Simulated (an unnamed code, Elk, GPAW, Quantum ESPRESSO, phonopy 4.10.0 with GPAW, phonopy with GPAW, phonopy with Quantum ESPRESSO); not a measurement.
# SrLi3 (Pm-3m): modes at Γ in several programs, part 2 of 2

Wanted: relaxed cell and Γ modes of SrLi3 (Pm-3m), from more than one program.

Quantum ESPRESSO 7.5; DFT PBE, plane waves, GBRV ultrasoft pseudopotentials (first level; the others are named where they enter).

So far. Step 5 (From forces to phonons, Quantum ESPRESSO PBE (own cell)): The lowest optical mode at Γ lies at 31 cm⁻¹. Step 6 (Displaced cells, GPAW PBE): The largest force components lie between 0.020 and 0.041 eV/Å.

The structure was built from a prototype and need not be the compound's stable phase.

**7. From forces to phonons, GPAW PBE**

Level of this step: DFT PBE, scalar-relativistic, plane waves, GPAW PAW setups (phonopy 4.10.0 with GPAW).

Contents of phonons.py:

```python
import numpy as np
import phonopy

ph = phonopy.load('phonopy_disp.yaml', produce_fc=False, is_nac=False)
f = np.load('forces.npy')
ph.forces = f - f.mean(axis=1, keepdims=True)
ph.produce_force_constants()
ph.symmetrize_force_constants()
ph.run_qpoints([[0, 0, 0]])
print('THz', np.round(ph.qpoints.frequencies[0], 3))
ph.set_irreps([0, 0, 0], degeneracy_tolerance=0.05)
ph.show_irreps()
```

Run with:

```console
$ python phonons.py
```

The log of the run:

```text
THz [-0.    -0.     0.     1.101  1.101  1.101  6.98   6.98   6.98   7.521
  7.521  7.521]

-------------------------------
  Irreducible representations
-------------------------------
q-point: [0. 0. 0.]
Point group: m-3m
Point group at q-point: m-3m

Original rotation matrices:

     1         2         3         4         5         6
 --------  --------  --------  --------  --------  --------
  1  0  0  -1  0  0   0 -1  0   0  1  0  -1  0  0   1  0  0
  0  1  0   0 -1  0   1  0  0  -1  0  0   0 -1  0   0  1  0
  0  0  1   0  0 -1   0  0  1   0  0 -1   0  0  1   0  0 -1

     7         8         9        10        11        12
 --------  --------  --------  --------  --------  --------
  0  1  0   0 -1  0   1  0  0  -1  0  0   0 -1  0   0  1  0
 -1  0  0   1  0  0   0 -1  0   0  1  0  -1  0  0   1  0  0
  0  0  1   0  0 -1   0  0 -1   0  0  1   0  0 -1   0  0  1

    13        14        15        16        17        18
 --------  --------  --------  --------  --------  --------
 -1  0  0   1  0  0   0  1  0   0 -1  0   0  0  1   0  0 -1
  0  1  0   0 -1  0   1  0  0  -1  0  0   1  0  0  -1  0  0
  0  0 -1   0  0  1   0  0 -1   0  0  1   0  1  0   0 -1  0

    19        20        21        22        23        24
 --------  --------  --------  --------  --------  --------
  0  0  1   0  0 -1   0  0  1   0  0 -1   0  0  1   0  0 -1
  0 -1  0   0  1  0  -1  0  0   1  0  0   0  1  0   0 -1  0
  1  0  0  -1  0  0   0 -1  0   0  1  0  -1  0  0   1  0  0

    25        26        27        28        29        30
 --------  --------  --------  --------  --------  --------
  0  0 -1   0  0  1   0  0 -1   0  0  1   0  0 -1   0  0  1
  1  0  0  -1  0  0   0 -1  0   0  1  0  -1  0  0   1  0  0
  0 -1  0   0  1  0  -1  0  0   1  0  0   0  1  0   0 -1  0

    31        32        33        34        35        36
 --------  --------  --------  --------  --------  --------
  0  0 -1   0  0  1   0  1  0   0 -1  0   1  0  0  -1  0  0
[...]
37        38        39        40        41        42
 --------  --------  --------  --------  --------  --------
[...]
43        44        45        46        47        48
 --------  --------  --------  --------  --------  --------
[...]
Transformation matrix:

 1.000  0.000  0.000
 0.000  1.000  0.000
 0.000  0.000  1.000

Rotation matrices after transformation matrix:

     E         i        C4        S4       C4^2       sgh
 --------  --------  --------  --------  --------  --------
[...]
C4        S4       C4^2       sgh       C2        sgd
 --------  --------  --------  --------  --------  --------
[...]
C4^2       sgh       C2        sgd       C3        S6
 --------  --------  --------  --------  --------  --------
[...]
C2        sgd       C3        S6        C4        S4
 --------  --------  --------  --------  --------  --------
[...]
C3        S6        C2        sgd       C3        S6
 --------  --------  --------  --------  --------  --------
[...]
C4        S4        C3        S6        C4        S4
 --------  --------  --------  --------  --------  --------
[...]
0  1  0   0 -1  0   0  0  1   0  0 -1   0  0  1   0  0 -1
  1  0  0  -1  0  0   1  0  0  -1  0  0   0 -1  0   0  1  0

    C3        S6        C2        sgd       C3        S6
 --------  --------  --------  --------  --------  --------
  0 -1  0   0  1  0  -1  0  0   1  0  0   0 -1  0   0  1  0
  0  0  1   0  0 -1   0  0  1   0  0 -1   0  0 -1   0  0  1
 -1  0  0   1  0  0   0  1  0   0 -1  0   1  0  0  -1  0  0

    C2        sgd       C3        S6        C4        S4
 --------  --------  --------  --------  --------  --------
 -1  0  0   1  0  0   0  1  0   0 -1  0   1  0  0  -1  0  0
  0  0 -1   0  0  1   0  0 -1   0  0  1   0  0 -1   0  0  1
  0 -1  0   0  1  0  -1  0  0   1  0  0   0  1  0   0 -1  0

Character table:

  1 (  -0.000): T1u
    ( 3,   0.0) ( 3, 180.0) ( 1,   0.0) ( 1, 180.0) ( 1, 180.0) ( 1,   0.0)
    ( 1,   0.0) ( 1, 180.0) ( 1, 180.0) ( 1,   0.0) ( 1, 180.0) ( 1,   0.0)
    ( 1, 180.0) ( 1,   0.0) ( 1, 180.0) ( 1,   0.0) ( 0,   0.0) ( 0,   0.0)
    ( 1, 180.0) ( 1,   0.0) ( 0,   0.0) ( 0,   0.0) ( 1,   0.0) ( 1, 180.0)
    ( 0,   0.0) ( 0,   0.0) ( 1, 180.0) ( 1,   0.0) ( 0,   0.0) ( 0,   0.0)
    ( 1,   0.0) ( 1, 180.0) ( 0,   0.0) ( 0,   0.0) ( 1,   0.0) ( 1, 180.0)
    ( 0,   0.0) ( 0,   0.0) ( 1, 180.0) ( 1,   0.0) ( 0,   0.0) ( 0,   0.0)
    ( 1, 180.0) ( 1,   0.0) ( 0,   0.0) ( 0,   0.0) ( 1,   0.0) ( 1, 180.0)

  4 (   1.101): T1u
    ( 3,   0.0) ( 3, 180.0) ( 1,   0.0) ( 1, 180.0) ( 1, 180.0) ( 1,   0.0)
    ( 1,   0.0) ( 1, 180.0) ( 1, 180.0) ( 1,   0.0) ( 1, 180.0) ( 1,   0.0)
    ( 1, 180.0) ( 1,   0.0) ( 1, 180.0) ( 1,   0.0) ( 0,   0.0) ( 0,   0.0)
    ( 1, 180.0) ( 1,   0.0) ( 0,   0.0) ( 0,   0.0) ( 1,   0.0) ( 1, 180.0)
    ( 0,   0.0) ( 0,   0.0) ( 1, 180.0) ( 1,   0.0) ( 0,   0.0) ( 0,   0.0)
    ( 1,   0.0) ( 1, 180.0) ( 0,   0.0) ( 0,   0.0) ( 1,   0.0) ( 1, 180.0)
    ( 0,   0.0) ( 0,   0.0) ( 1, 180.0) ( 1,   0.0) ( 0,   0.0) ( 0,   0.0)
    ( 1, 180.0) ( 1,   0.0) ( 0,   0.0) ( 0,   0.0) ( 1,   0.0) ( 1, 180.0)

  7 (   6.980): T1u
[...]
10 (   7.521): T2u
    ( 3,   0.0) ( 3, 180.0) ( 1, 180.0) ( 1,   0.0) ( 1, 180.0) ( 1,   0.0)
    ( 1, 180.0) ( 1,   0.0) ( 1, 180.0) ( 1,   0.0) ( 1,   0.0) ( 1, 180.0)
    ( 1, 180.0) ( 1,   0.0) ( 1,   0.0) ( 1, 180.0) ( 0,   0.0) ( 0,   0.0)
    ( 1,   0.0) ( 1, 180.0) ( 0,   0.0) ( 0,   0.0) ( 1, 180.0) ( 1,   0.0)
    ( 0,   0.0) ( 0,   0.0) ( 1,   0.0) ( 1, 180.0) ( 0,   0.0) ( 0,   0.0)
    ( 1, 180.0) ( 1,   0.0) ( 0,   0.0) ( 0,   0.0) ( 1, 180.0) ( 1,   0.0)
    ( 0,   0.0) ( 0,   0.0) ( 1,   0.0) ( 1, 180.0) ( 0,   0.0) ( 0,   0.0)
    ( 1,   0.0) ( 1, 180.0) ( 0,   0.0) ( 0,   0.0) ( 1, 180.0) ( 1,   0.0)
```

Numbers from this step:

```yaml
highest_optical_zone_centre_mode_no_lo_to_term: 250.9 cm⁻¹
lowest_optical_zone_centre_mode: 36.71 cm⁻¹
```

No LO-TO term; unit eigenvectors of the mass-weighted matrix. Modes at Γ, with each element's share of the kinetic energy:

```
mode  frequency (cm⁻¹)  symmetry  Sr %  Li %
   1               0.0       T1u    81    19
   2               0.0       T1u    81    19
   3               0.0       T1u    81    19
   4              36.7       T1u     8    92
   5              36.7       T1u     8    92
   6              36.7       T1u     8    92
   7             232.8       T1u    12    88
   8             232.8       T1u    12    88
   9             232.8       T1u    12    88
  10             250.9       T2u     0   100
  11             250.9       T2u     0   100
  12             250.9       T2u     0   100
```

The highest optical mode goes from 249.6 cm⁻¹ in the first level to 250.9 cm⁻¹ in the same cell.

**8. The two compared: Quantum ESPRESSO PBE GBRV ultrasoft 45 (own cell) and GPAW PBE 650**

Both runs label their modes, so like is set beside like.

Worked out from the results:

* root-mean-square difference: 3.66 cm⁻¹
* largest difference: 6.03 cm⁻¹

Optical modes, paired by symmetry label. Frequencies side by side, by row:

```csv
q (reciprocal lattice),mode,Quantum ESPRESSO PBE GBRV ultrasoft 45 (own cell) (cm⁻¹),GPAW PBE 650 (cm⁻¹)
0 0 0,4,30.68,36.71
0 0 0,5,30.68,36.71
0 0 0,6,30.68,36.71
0 0 0,7,231.3,232.8
0 0 0,8,231.3,232.8
0 0 0,9,231.3,232.8
0 0 0,10,249.6,250.9
0 0 0,11,249.6,250.9
0 0 0,12,249.6,250.9
```

The largest difference on the solved modes is 6.0 cm⁻¹, 2.4 % of the first level's highest frequency, on a mode that goes from 31 to 37 cm⁻¹.

**9. Displaced cells, GPAW PBE dzp**

Atomic orbitals (dzp) on a grid make a smaller and less complete basis than plane waves.

This step: DFT PBE, scalar-relativistic, numerical atomic orbitals (dzp), GPAW PAW setups (GPAW 26.7.0).

Contents of forces.py:

```python
import os
import numpy as np
from ase.io import read, write
from gpaw import GPAW, FermiDirac
from glob import glob
from ase.parallel import parprint, world

def calculator(label):
    return GPAW(mode='lcao', basis='dzp', h=0.14, xc='PBE', kpts={'size': (8, 8, 8), 'gamma': True},
                occupations=FermiDirac(0.1), convergence={'density': 1e-7}, maxiter=200, txt=label + '.txt')

forces = []
for name in sorted(glob('POSCAR-*')):
    atoms = read(name, format='vasp')
    atoms.calc = calculator(name.replace('POSCAR', 'disp'))
    forces.append(atoms.get_forces())
    parprint(name, 'energy', round(atoms.get_potential_energy(), 6), 'eV  largest force', round(float(abs(forces[-1]).max()), 5), 'eV/A', flush=True)
if world.rank == 0:
    np.save('forces.npy', np.array(forces))
```

Contents of POSCAR:

```
Sr Li
 1.0000000000000000
     5.0085459999999999    0.0000000000000000    0.0000000000000000
     0.0000000000000000    5.0085459999999999    0.0000000000000000
     0.0000000000000000    0.0000000000000000    5.0085459999999999
 Sr  Li 
   1   3
Direct
  0.0000000000000000  0.0000000000000000  0.0000000000000000
  0.0000000000000000  0.5000000000000000  0.5000000000000000
  0.5000000000000000  0.0000000000000000  0.5000000000000000
  0.5000000000000000  0.5000000000000000  0.0000000000000000
```

Contents of displace.py:

```python
import phonopy
from phonopy.interface.calculator import read_crystal_structure, write_supercells_with_displacements

cell, info = read_crystal_structure('POSCAR', interface_mode='vasp')
ph = phonopy.Phonopy(cell, supercell_matrix=[1, 1, 1], primitive_matrix='P')
ph.generate_displacements(distance=0.02)
write_supercells_with_displacements('vasp', ph.supercell, ph.supercells_with_displacements)
ph.save('phonopy_disp.yaml')
print(len(ph.supercells_with_displacements), 'displaced supercells of', len(ph.supercell), 'atoms')
```

Run with:

```console
$ python displace.py
$ mpirun -n 2 gpaw python forces.py
```

The log of the run:

```text
POSCAR-001 energy -6.662511 eV  largest force 0.03847 eV/A
```

The run was cut off at its time limit.

The time allotted to this level ran out, so this level gives no phonons.

**10. Forces on displaced atoms, Elk PBE**

An all-electron basis needs no pseudopotential; its forces carry a basis error. Each shift is made both ways, which removes forces left at rest.

This step: DFT PBE, all-electron LAPW, scalar-relativistic valence (Elk 11.2.3 (patched)).

Contents of forces.py:

```python
import os
import numpy as np
from ase.io import read, write
from ase.calculators.elk import ELK, ElkProfile
from glob import glob

def calculator(label):
    return ELK(profile=ElkProfile(command='elk', sppath=os.path.abspath('species') + '/'), directory=label, tasks=[0], xctype=20, ngridk=np.array((8, 8, 8)),
               rgkmax=7.0, gmaxvr=14.0, lmaxo=8, lmaxapw=10, stype=3, swidth=0.00367, epspot=1e-8, epsengy=1e-6, maxscl=200, mixtype=3, nempty=6)

forces = []
for name in sorted(glob('POSCAR-*')):
    atoms = read(name, format='vasp')
    atoms.calc = calculator(name.replace('POSCAR', 'disp'))
    forces.append(atoms.get_forces())
    print(name, 'energy', round(atoms.get_potential_energy(), 6), 'eV  largest force', round(float(abs(forces[-1]).max()), 5), 'eV/A', flush=True)
np.save('forces.npy', np.array(forces))
```

POSCAR is that of step 9.

Changes to displace.py since step 9:

```diff
@@ -5,3 +5,3 @@
 ph = phonopy.Phonopy(cell, supercell_matrix=[1, 1, 1], primitive_matrix='P')
-ph.generate_displacements(distance=0.02)
+ph.generate_displacements(distance=0.03, is_plusminus=True)
 write_supercells_with_displacements('vasp', ph.supercell, ph.supercells_with_displacements)
```

Run with:

```console
$ python displace.py
$ OMP_NUM_THREADS=2 python forces.py
```

The log of the run:

```text
POSCAR-001 energy -87141.792861 eV  largest force 0.05974 eV/A
POSCAR-002 energy -87141.792862 eV  largest force 0.05975 eV/A
```

The run was cut off at its time limit.

The time allotted to this level ran out, so this level gives no phonons.

**11. All levels side by side**

Results are set side by side.

Optical modes at the zone centre, no LO-TO term. Levels:

```csv
level,volume (Å³/atom),highest (cm⁻¹),median (cm⁻¹),lowest optical (cm⁻¹),imaginary modes
Quantum ESPRESSO PBE GBRV ultrasoft 45 (own cell),31.41,249.6,231.3,30.7,0
GPAW PBE 650,31.41,250.9,232.8,36.7,0
```

The highest mode spans 249.6 to 250.9 cm⁻¹ over the rows.

**12. Results**

```json
{
  "space group after relaxation": "Pm-3m",
  "highest and lowest optical mode, Quantum ESPRESSO PBE GBRV ultrasoft 45 (own cell)": "250 and 31 cm⁻¹",
  "highest and lowest optical mode, GPAW PBE 650": "251 and 37 cm⁻¹",
  "highest optical zone-centre mode (no LO-TO term) (first level)": "249.6 cm⁻¹"
}
```

What this shows: With Quantum ESPRESSO PBE the optical modes of SrLi3 at the zone centre run from 31 to 250 cm⁻¹, so it is stable at Γ. In the first level's cell, GPAW PBE 650 misses Quantum ESPRESSO PBE GBRV ultrasoft 45 by 1.5 % of its highest frequency (root mean square). The levels ran on unlike k meshes (10×10×10 and 8×8×8), which enters the differences in a metal. No phonons were obtained from GPAW PBE dzp and Elk PBE. No row of the table has an imaginary mode at the zone centre; other wavevectors were not solved. These are harmonic frequencies at zero temperature: anharmonic shifts and linewidths and thermal expansion are left out. In a metal the frequencies hang on the k mesh and the smearing, most of all near Kohn anomalies. The runs are without spin polarisation, although the cell has an odd electron count or an open d or f shell, so a magnetic state was not tested. The structure is a hypothetical one, built on a prototype. The electrons are smeared by 0.1 eV in the forces, which acts like an electron temperature; in a metal or semimetal, modes can move by several per cent with it and with the k mesh.

[Host names and launcher messages were left out of these logs when they were recorded.]

[Logs are printed without paths, hosts, clocks, repeated set-up lines and the standing remarks that a program may print on its own settings, such as how far it seeks lower states.]

[Hosts, paths, dates, database ids (printed as entryN), source tags and the programs' standing remarks are cut or masked in the printed files.]
